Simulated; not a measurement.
# BiBr3 bilayer (AA) in a perpendicular field, part 2 of 3

What dipole does a perpendicular field induce in the BiBr3 bilayer (AA), and does the gap follow? A positive field points along +c.

Plane-wave DFT, PBE-D3(BJ), built-in PAW.

So far. Step 2 (Relaxing the slab): The lattice constant a goes from 6.641 to 7.153 Å.

## 3. Single point, field 0, start network

A sawtooth potential applies the field, turning back in the middle of the vacuum. With the dipole correction the typed value is the field outside the slab. The induced dipole is small, so the SCF threshold is tight.

The cell differs from the one that the last finished run ended in (c 49.557 → 27.777 Å).

The input, input.yaml:

```yaml
crystal:
  lattice:
    - [7.1525477457, 0.0, 0.0]
    - [-3.5762738729, 6.1942880496, 0.0]
    - [0.0, 0.0, 27.7768021504]
  atoms:
    - { symbol: Br, position: [0.6539081727, 0.0, 0.3240113801] }
    - { symbol: Br, position: [0.0, 0.6539081727, 0.3240113801] }
    - { symbol: Br, position: [0.3460918273, 0.3460918273, 0.3240113801] }
    - { symbol: Bi, position: [0.3333333333, 0.6666666667, 0.3848840513] }
    - { symbol: Bi, position: [0.6666666667, 0.3333333333, 0.3848840513] }
    - { symbol: Br, position: [0.3345756993, 0.0, 0.4439557916] }
    - { symbol: Br, position: [0.0, 0.3345756993, 0.4439557916] }
    - { symbol: Br, position: [0.6654243007, 0.6654243007, 0.4439557916] }
    - { symbol: Br, position: [0.6654243007, 0.0, 0.5560442084] }
    - { symbol: Br, position: [0.0, 0.6654243007, 0.5560442084] }
    - { symbol: Br, position: [0.3345756993, 0.3345756993, 0.5560442084] }
    - { symbol: Bi, position: [0.3333333333, 0.6666666667, 0.6151159487] }
    - { symbol: Bi, position: [0.6666666667, 0.3333333333, 0.6151159487] }
    - { symbol: Br, position: [0.3460918273, 0.0, 0.6759886199] }
    - { symbol: Br, position: [0.0, 0.3460918273, 0.6759886199] }
    - { symbol: Br, position: [0.6539081727, 0.6539081727, 0.6759886199] }
kpoints:
  mp_grid: { grid: [12, 12, 1] }
  band_path:
    path: [[0, 0, 0], [0.5, 0, 0], [0.33333333, 0.33333333, 0], [0, 0, 0]]
    npoints: 16
hamiltonian:
  xc: pbe
  dispersion: d3bj
scf:
  occupations: { method: fermi_dirac, width: 0.02585 }
  convergence: { dr2_threshold: 1.0e-10 }
efield:
  axis: 3
  dipole_correction: true
  ramp_position: 0.97
  ramp_width: 0.06
  amplitude: 0
output:
  dos: { projected: true, e_range: [-6, 5] }
  bader: true
  write_potential: true
  write_density: true
  volumetric_format: npy
  elf: true
```

Command:

```console
$ dft run input.yaml --threads 4 --pin off --max-ram 12288MiB --backend cpu --events-out ev --progress --plain --runs-dir out
```

Numbers of over 12 decimals in the logs are rounded to 6 here.

Log:

```text
[...]
Crystal: 16 atoms, lattice volume = 1230.650 Å³
Basis set: ecut = 420 eV, 24003 PW (Γ)
Bands: 88, of which v1, the nominal top of the filled ones, is band 72 counted from 1 (71 counted from 0)
Symmetry: 6 space group operations
k-points: 19 of 144 (time reversal used)
[...]
SCF iter   1: F=—  HF=-82999.862647 eV  |F-HF|=—  |Δ(HF+E_count)|=         —  Δρ=5.37e-4  dr2=1.17e-2  ethr=1.77e-3  p=0.000 e·Å  D=3.96e-14 V/Å  ΔV_dip=-0.00 eV  dr2_dipole=7.85e-9  V_vac-E_F(+/−)=5.69/5.69 eV  ⟨swp⟩=16.0  Hψ=10347  notcnv=0  defer=8
efield: sawtooth ramp at fractional position 0.9700 (set: `efield.ramp_position`, or a place that a band, a saddle search or an elastic batch's reference lends), width 0.0600; the density the first Hamiltonian is built on has a dipole p = 0.000 e·Å; the dipole correction subtracts the counter field D = 3.96e-14 V/Å, which shifts the + side's vacuum level by -0.00 eV against the − side's; the planar-averaged density in the ramp window peaks in size at 9.4e-7 e/Å³
[...]
SCF iter   2: F=—  HF=-82999.864841 eV  |F-HF|=—  |Δ(HF+E_count)|=   2.19e-3  Δρ=3.83e-4  dr2=6.13e-3  ethr=8.14e-6  p=-0.000 e·Å  D=-1.04e-5 V/Å  ΔV_dip=0.00 eV  dr2_dipole=2.04e-8  V_vac-E_F(+/−)=5.64/5.64 eV  ⟨swp⟩=2.1  Hψ=3442  notcnv=0  defer=148
[...]
SCF iter  11: F=-82999.865850 eV  HF=-82999.865850 eV  |F-HF|=0.00e0  |Δ(HF+E_count)|=  1.31e-10  Δρ=1.63e-8  dr2=9.34e-12  ethr=1.00e-12  p=-0.000 e·Å  D=-1.12e-7 V/Å  ΔV_dip=0.00 eV  dr2_dipole=2.95e-12  V_vac-E_F(+/−)=5.64/5.64 eV  ⟨swp⟩=12.3  Hψ=6587  notcnv=0
SCF 1 converged in 11 iterations: F = -82999.865850 eV  dr2 = 9.34e-12
[...]
NSCF: frozen V_eff on 49 k-points
efield: sawtooth ramp at fractional position 0.9700 (kept from the solve that this one continues, or follows in the run), width 0.0600; the density the first Hamiltonian is built on has a dipole p = -0.000 e·Å; the dipole correction subtracts the counter field D = -1.12e-7 V/Å, which shifts the + side's vacuum level by +0.00 eV against the − side's; the planar-averaged density in the ramp window peaks in size at 6.7e-7 e/Å³
[...]
SCF converged after 11 iterations
Free energy (F): -82999.865850 eV
[...]
Internal energy: -82999.865850 eV  (E = F + TS)
E sigma→0 (E₀):  -82999.865850 eV
Fermi energy:    -1.174533 eV
Dipole field:    D = 0.000001 V/Å  (p = 0.000006 e·Å, saw-weighted, corrected)
Work function:   Φ+ = 5.6426 eV   Φ− = 5.6426 eV
Levels:          The Fermi level and band energies are counted from a zero that moves with the ramp; work functions are not
[...]
--- Band table (eV; the first three rows and the last of 19) ---
  k-point 0: bands = [... 68 lower, -2.9327, -2.9327, -2.7104, -2.6294, 0.1937, 0.3358, 0.9114, 0.9114, ... 12 higher]
  k-point 1: bands = [... 68 lower, -2.9409, -2.8980, -2.7062, -2.6254, 0.2496, 0.3798, 0.9175, 0.9230, ... 12 higher]
  k-point 2: bands = [... 68 lower, -2.8774, -2.7955, -2.7063, -2.6287, 0.3820, 0.4893, 0.9291, 0.9621, ... 12 higher]
  k-point 18: bands = [... 68 lower, -2.9245, -2.9245, -2.7661, -2.7661, 0.5962, 0.5962, 0.8179, 0.8179, ... 12 higher]
--- Bader charges: 16 sites ---
  site symbol  charge [e]  shift [e]
     0     Br     -0.4729     0.0000
     1     Br     -0.4729     0.0000
     2     Br     -0.4729     0.0000
     3     Bi      1.4231     0.0000
     4     Bi      1.4231     0.0000
     5     Br     -0.4758     0.0000
     6     Br     -0.4758     0.0000
     7     Br     -0.4759     0.0000
     8     Br     -0.4758     0.0000
     9     Br     -0.4758     0.0000
    10     Br     -0.4759     0.0000
    11     Bi      1.4231     0.0000
    12     Bi      1.4231     0.0000
    13     Br     -0.4729     0.0000
    14     Br     -0.4729     0.0000
    15     Br     -0.4729     0.0000
  estimated error of the sums over rays = 4.6e-4 e
```

Wall time 3.7 min (4 threads of Arm Neoverse V1, shared host); peak memory 4.9 GiB; 15 min of CPU time.

This step gave:

* gap on the k-mesh: 2.819 eV
* dipole along the normal: 5.57e-6 e·Å
* gap along the path: 2.818 eV
* smallest direct gap along the path: 2.823 eV
* ionisation energy, upper face: 7.093 eV
* electron affinity, upper face: 4.274 eV
* gap, the smaller of path and mesh: 2.818 eV

The electron's electrostatic potential energy less the Fermi level oscillates, so the rows of the table below give means over windows of 1 Å about each position, cut where the curve ends. Its maxima inside the range that stand out by 2 % of the span (Å: eV): 10.7: -3.90, 13.9: 1.51, 17.1: -3.90. Its minima: 10.0: -4.62, 11.4: -4.78, 16.3: -4.78, 17.8: -4.62.

Running mean over a fixed 2.7 Å (it still follows the layers) of the planar mean; the ramp of the sawtooth is left out. The electron's electrostatic potential energy less the Fermi level by z; means over each step:

| z (Å) | electron's electrostatic potential energy less the Fermi level (eV) |
| --- | --- |
| 4 | 5.64 |
| 5 | 5.64 |
| 6 | 5.61 |
| 7 | 4.81 |
| 8 | 1.32 |
| 9 | -1.92 |
| 10 | -4.32 |
| 11 | -4.27 |
| 12 | -3.32 |
| 13 | -0.128 |
| 14 | 1.24 |
| 15 | -0.725 |
| 16 | -3.96 |
| 17 | -4.13 |
| 18 | -4.17 |
| 19 | -1.16 |
| 20 | 2.18 |
| 21 | 5.20 |
| 22 | 5.62 |
| 23 | 5.64 |
| 24 | 5.64 |

The density of states has structure finer than the step of the table below, so its rows give means over 0.2 eV, whole bins alone (the curve runs from -6 to 3.35 eV). Peaks (eV: height): -2.44: 59.4, -2.36: 76.7, -2.20: 47.7, -2.11: 63.3, -1.78: 46.3, -1.59: 46.9, 2.11: 54.1.

Density of states against energy, zero at the Fermi level of the run, which the smearing sets inside the gap; means over each step:

```
energy (eV)  density of states (states/eV a cell)
       -5.2                                     0
       -5.0                                  2.94
       -4.8                                  16.0
       -4.6                                  20.6
       -4.4                                  14.9
       -4.2                                  11.5
       -4.0                                  18.7
       -3.8                                  15.0
       -3.6                                  11.7
       -3.4                                  11.3
       -3.2                                  1.28
       -3.0                                  16.5
       -2.8                                  22.0
       -2.6                                  29.6
       -2.4                                  41.4
       -2.2                                  32.3
       -2.0                                  26.8
       -1.8                                  31.1
       -1.6                                  29.5
       -1.4                                  6.43
       -1.2                                     0
       -1.0                                     0
       -0.8                                     0
       -0.6                                     0
       -0.4                                     0
       -0.2                                     0
        0.0                                     0
        0.2                                     0
        0.4                                     0
        0.6                                     0
        0.8                                     0
        1.0                                     0
        1.2                                     0
        1.4                                 0.628
        1.6                                  4.12
        1.8                                  11.8
        2.0                                  14.7
        2.2                                  22.8
        2.4                                  20.0
        2.6                                  14.2
        2.8                                  19.1
        3.0                                  9.76
        3.2                                  5.03
```

Projected DOS per atom over height of the atomic layer and energy from the Fermi level. Layers: Br3 Bi2 Br3 Br3 Bi2 Br3 from below.

Ten even steps from '_' (0.00 states/eV) to '@' (3.12 states/eV), each cell a mean:
```
__--____--__
..##....##..
..@@....@@..
..**____**..
____________
____________
____________
____________
____________
____________
____________
==..====..==
@@__####__@@
@@__@@@@__@@
**__****__**
..__....__..
::::::::::::
::::::::::::
--==----==--
............
____________
____________
```
Columns: height of the atomic layer (Å) from 9 to 18.8 (not evenly spaced); rows upwards: energy from the Fermi level (eV) from -5.96 to 3.31.

The electronic bands at the labelled points (eV, zero at the Fermi level of the run, which the smearing sets inside the gap):

```csv
point,band 69,band 70,band 71,band 72,band 73,band 74,band 75,band 76
Γ,-1.76,-1.76,-1.54,-1.45,1.37,1.51,2.09,2.09
halfway,-1.65,-1.56,-1.55,-1.48,1.69,1.79,2.10,2.20
M,-1.71,-1.63,-1.53,-1.53,1.83,1.97,1.98,2.08
halfway,-1.76,-1.69,-1.60,-1.52,1.77,1.89,1.95,2.06
K,-1.75,-1.75,-1.59,-1.59,1.77,1.77,1.99,1.99
halfway,-1.65,-1.58,-1.55,-1.48,1.68,1.84,2.12,2.17
Γ,-1.76,-1.76,-1.54,-1.45,1.37,1.51,2.09,2.09
```

Valence density in the ca plane at fractional y = 0.333, with atoms of Br and Bi within 0.2 Å of it. It is the smooth field of the valence electrons, not physical close to the nuclei.

Ten steps, logarithmic in the rise over the least value, from '0' (0.0 e/Å³) to '9' (7.2 e/Å³), each cell a mean:
```
00000000000000000000000012455455310000000013
00000000000000000000000112355554210000000112
00000000000000000000111223344442100000111223
00000000000000000000123455433221000000123554
00000000000000000000125788642110000001136887
00000000000000000000136999842100000001247999
00000000000000000000136999842100000001247999
00000000000000000001135788642100000001246888
00000000000000000112233555421100000112234565
00000000000000001234443332211000001234433332
00000000000000001355554321100000012455554211
00000000000000012455455311000000013555554210
00000000000000012554455310000000013553454310
00000000000000002455554310000000013555554210
00000000000000001345543210011110012355543210
00000000000000000123332111123322101233332111
00000000000000000011111011345543200011111011
00000000000000000000000012455555310000000012
00000000000000000000000012464355310000000013
```
Columns run along c (16.0 Å, from fractional 0.07 to 0.64 of the cell), rows up along a (7.2 Å). Atoms in or near the plane, at fractional coordinates: Br at (0.32, 0.35), Bi at (0.38, 0.67), Br at (0.44, 0.00), Br at (0.56, 0.33), Bi at (0.62, 0.67).

ELF in the ca plane at fractional y = 0.333, with atoms of Br and Bi within 0.2 Å of it. It is the smooth field of the valence electrons, not physical close to the nuclei.

Values, 10 rows by 16 columns, each cell a mean:
```
0.02 0.03 0.21 0.70 0.55 0.63 0.02 0.02 0.06 0.59 0.46 0.80 0.43 0.04 0.00 0.00
0.03 0.12 0.30 0.47 0.71 0.31 0.01 0.06 0.25 0.36 0.68 0.65 0.22 0.01 0.00 0.00
0.03 0.29 0.29 0.35 0.13 0.03 0.01 0.15 0.36 0.34 0.20 0.10 0.02 0.00 0.00 0.00
0.05 0.32 0.21 0.36 0.06 0.00 0.02 0.18 0.31 0.31 0.17 0.01 0.00 0.00 0.00 0.00
0.49 0.38 0.38 0.26 0.04 0.02 0.33 0.43 0.36 0.36 0.09 0.02 0.00 0.00 0.00 0.00
0.77 0.73 0.26 0.06 0.02 0.10 0.78 0.73 0.50 0.10 0.03 0.01 0.00 0.00 0.00 0.00
0.41 0.54 0.38 0.02 0.01 0.20 0.76 0.17 0.70 0.06 0.01 0.01 0.00 0.00 0.00 0.00
0.78 0.79 0.24 0.16 0.25 0.10 0.75 0.73 0.59 0.07 0.24 0.16 0.02 0.00 0.00 0.00
0.48 0.39 0.12 0.69 0.80 0.32 0.27 0.54 0.18 0.38 0.80 0.69 0.22 0.01 0.00 0.00
0.02 0.02 0.26 0.69 0.39 0.65 0.02 0.03 0.05 0.66 0.38 0.76 0.42 0.04 0.00 0.00
```
Columns run along c (16.0 Å, from fractional 0.30 to 0.87 of the cell), rows up along a (7.2 Å). Atoms in or near the plane, at fractional coordinates: Br at (0.32, 0.35), Bi at (0.38, 0.67), Br at (0.44, 0.00), Br at (0.56, 0.33), Bi at (0.62, 0.67), Br at (0.68, 0.00).

Electrostatic potential energy in the ca plane at fractional y = 0.333, with atoms of Br and Bi within 0.2 Å of it. With pseudopotentials it is smooth inside the atoms' cores, unlike the true potential.

Values in eV, 10 rows by 16 columns, each cell a mean:
```
  4   4   4   4   4   4   4   3   2  -5 -57 -17   4   4   2   1
  4   4   4   4   4   4   4   2  -7  -7  -5   2   4   3  -3  -9
  4   4   4   4   4   4   4  -2 -46 -46  -2   3   4   2 -23 -62
  4   4   4   4   4   4   4  -3 -57 -57  -3   3   4   1 -31 -74
  4   4   4   4   4   4   3  -1 -19 -19   0   4   4   1  -8 -26
  4   4   4   4   4   4 -10 -35  -3   0   3   4   2 -30 -13   0
  4   4   4   4   4   4 -30 -70  -6   3   4   4  -2 -68 -36   2
  4   4   4   4   4   4  -8 -30   0   3   3   4   1 -32 -13   3
  4   4   4   4   4   4   3   2   3   1 -12  -1   4   2   2   3
  4   4   4   4   4   4   4   4   3  -6 -67 -23   4   4   3   2
```
Columns run along c (16.0 Å, from fractional 0.07 to 0.64 of the cell; values clipped at the 3rd and 97th percentile), rows up along a (7.2 Å). Atoms in or near the plane, at fractional coordinates: Br at (0.32, 0.35), Bi at (0.38, 0.67), Br at (0.44, 0.00), Br at (0.56, 0.33), Bi at (0.62, 0.67).

The gap is 2.82 eV, with the valence edge 7.09 eV and the conduction edge 4.27 eV under the upper vacuum level. Spin-orbit coupling, left out in this run, matters for the bands of elements this heavy.

## 4. Single point, field 0.05 V/Å

Edit input.yaml of step 3 so:

```diff
@@ -38,6 +38,4 @@
   ramp_width: 0.06
-  amplitude: 0
+  amplitude: 0.05
 output:
-  dos: { projected: true, e_range: [-6, 5] }
-  bader: true
   write_potential: true
@@ -45,2 +43 @@
   volumetric_format: npy
-  elf: true
```

Log:

```text
[...]
Crystal: 16 atoms, lattice volume = 1230.650 Å³
Basis set: ecut = 420 eV, 24003 PW (Γ)
Bands: 88, of which v1, the nominal top of the filled ones, is band 72 counted from 1 (71 counted from 0)
Symmetry: 6 space group operations
k-points: 19 of 144 (time reversal used)
[...]
k-point 0: bands = [... 68 lower, -2.9285, -2.9285, -2.7046, -2.6268, 0.1832, 0.3462, 0.9039, 0.9039, ... 12 higher]
  k-point 1: bands = [... 68 lower, -2.9372, -2.8975, -2.6998, -2.6218, 0.2384, 0.3908, 0.9098, 0.9144, ... 12 higher]
  k-point 2: bands = [... 68 lower, -2.8849, -2.8010, -2.6980, -2.6216, 0.3692, 0.5016, 0.9195, 0.9509, ... 12 higher]
  k-point 18: bands = [... 68 lower, -2.9182, -2.9182, -2.7598, -2.7598, 0.5892, 0.5892, 0.8248, 0.8248, ... 12 higher]
[key lines of the parts left out:]
SCF converged after 13 iterations
Free energy (F): -82999.868827 eV
Fermi energy:    -1.174914 eV
Dipole field:    D = 0.017510 V/Å  (p = 0.119082 e·Å, saw-weighted, corrected)
```

The job ended after 3.4 min (4 threads; peak memory 4.3 GiB; 14 min of CPU time).

The dipole is 0.119 e·Å, and the gap 2.803 eV.

## 5. Atoms held, field -0.05 V/Å

Edit input.yaml of step 4 so:

```diff
@@ -38,3 +38,3 @@
   ramp_width: 0.06
-  amplitude: 0.05
+  amplitude: -0.05
 output:
```

Log:

```text
[...]
Crystal: 16 atoms, lattice volume = 1230.650 Å³
Basis set: ecut = 420 eV, 24003 PW (Γ)
Bands: 88, of which v1, the nominal top of the filled ones, is band 72 counted from 1 (71 counted from 0)
Symmetry: 6 space group operations
k-points: 19 of 144 (time reversal used)
[...]
k-point 0: bands = [... 68 lower, -2.9285, -2.9285, -2.7046, -2.6268, 0.1832, 0.3462, 0.9039, 0.9039, ... 12 higher]
  k-point 1: bands = [... 68 lower, -2.9372, -2.8975, -2.6998, -2.6218, 0.2384, 0.3908, 0.9098, 0.9144, ... 12 higher]
  k-point 2: bands = [... 68 lower, -2.8849, -2.8010, -2.6980, -2.6216, 0.3692, 0.5016, 0.9195, 0.9509, ... 12 higher]
  k-point 18: bands = [... 68 lower, -2.9182, -2.9182, -2.7598, -2.7598, 0.5892, 0.5892, 0.8248, 0.8248, ... 12 higher]
[key lines of the parts left out:]
SCF converged after 13 iterations
Free energy (F): -82999.868827 eV
Fermi energy:    -1.174914 eV
Dipole field:    D = -0.017509 V/Å  (p = -0.119081 e·Å, saw-weighted, corrected)
```

It took 3.4 min on 4 threads; peak memory 4.3 GiB; 14 min of CPU time.

The dipole is -0.119 e·Å, and the gap 2.803 eV.

## 6. Atoms held, field 0.1 V/Å

Edit input.yaml of step 5 so:

```diff
@@ -36,5 +36,5 @@
   dipole_correction: true
-  ramp_position: 0.97
-  ramp_width: 0.06
-  amplitude: -0.05
+  ramp_position: 0.9604
+  ramp_width: 0.0792
+  amplitude: 0.1
 output:
```

Log:

```text
[...]
Crystal: 16 atoms, lattice volume = 1230.650 Å³
Basis set: ecut = 420 eV, 24003 PW (Γ)
Bands: 88, of which v1, the nominal top of the filled ones, is band 72 counted from 1 (71 counted from 0)
Symmetry: 6 space group operations
k-points: 19 of 144 (time reversal used)
[...]
k-point 0: bands = [... 68 lower, -2.9159, -2.9159, -2.6885, -2.6193, 0.1576, 0.3713, 0.8839, 0.8839, ... 12 higher]
  k-point 1: bands = [... 68 lower, -2.9243, -2.8950, -2.6825, -2.6114, 0.2117, 0.4168, 0.8889, 0.8926, ... 12 higher]
  k-point 2: bands = [... 68 lower, -2.9023, -2.8145, -2.6766, -2.6027, 0.3405, 0.5288, 0.8953, 0.9259, ... 12 higher]
  k-point 18: bands = [... 68 lower, -2.9030, -2.9030, -2.7425, -2.7425, 0.5702, 0.5702, 0.8432, 0.8432, ... 12 higher]
[key lines of the parts left out:]
SCF converged after 13 iterations
Free energy (F): -82999.877758 eV
Fermi energy:    -1.175542 eV
Dipole field:    D = 0.035020 V/Å  (p = 0.238171 e·Å, saw-weighted, corrected)
```

Run time: 3.4 min. Hardware: 4 threads; peak memory 4.3 GiB; 14 min of CPU time.

The dipole is 0.238 e·Å, and the gap 2.760 eV.

## 7. Single point, field 0.2 V/Å

Edit input.yaml of step 6 so:

```diff
@@ -38,3 +38,3 @@
   ramp_width: 0.0792
-  amplitude: 0.1
+  amplitude: 0.2
 output:
```

Log:

```text
[...]
Crystal: 16 atoms, lattice volume = 1230.650 Å³
Basis set: ecut = 420 eV, 24003 PW (Γ)
Bands: 88, of which v1, the nominal top of the filled ones, is band 72 counted from 1 (71 counted from 0)
Symmetry: 6 space group operations
k-points: 19 of 144 (time reversal used)
[...]
k-point 0: bands = [... 68 lower, -2.8661, -2.8661, -2.6370, -2.5910, 0.0888, 0.4382, 0.8237, 0.8237, ... 12 higher]
  k-point 1: bands = [... 68 lower, -2.8762, -2.8670, -2.6281, -2.5740, 0.1418, 0.4839, 0.8264, 0.8310, ... 12 higher]
  k-point 2: bands = [... 68 lower, -2.8930, -2.8403, -2.6152, -2.5461, 0.2687, 0.5931, 0.8304, 0.8621, ... 12 higher]
  k-point 18: bands = [... 68 lower, -2.8580, -2.8580, -2.6871, -2.6871, 0.5117, 0.5117, 0.8191, 0.8995, ... 12 higher]
[key lines of the parts left out:]
SCF converged after 13 iterations
Free energy (F): -82999.913488 eV
Fermi energy:    -1.176674 eV
Dipole field:    D = 0.070051 V/Å  (p = 0.476418 e·Å, saw-weighted, corrected)
```

It took 3.4 min on 4 threads; peak memory 4.3 GiB; 13 min of CPU time.

The dipole is 0.476 e·Å, and the gap 2.623 eV.

(Continued in part 3 of 3.)

[Logs are printed without paths, hosts, clocks, repeated set-up lines and the standing remarks that a program may print on its own settings, such as how far it seeks lower states.]

[Hosts, paths, dates, database ids (printed as entryN), source tags and the programs' standing remarks are cut or masked in the printed files.]

[Maps of the electrostatic potential energy from the program leave out the sawtooth potential of an applied field or a dipole correction, so their vacuum need not be flat; planar profiles and work functions include it.]

[The density of states shown here was stored with 400 of the rows of the run's finer table, so its peaks can read low, often by over a quarter, or be missed, and its means over a window can be off by a tenth or more.]
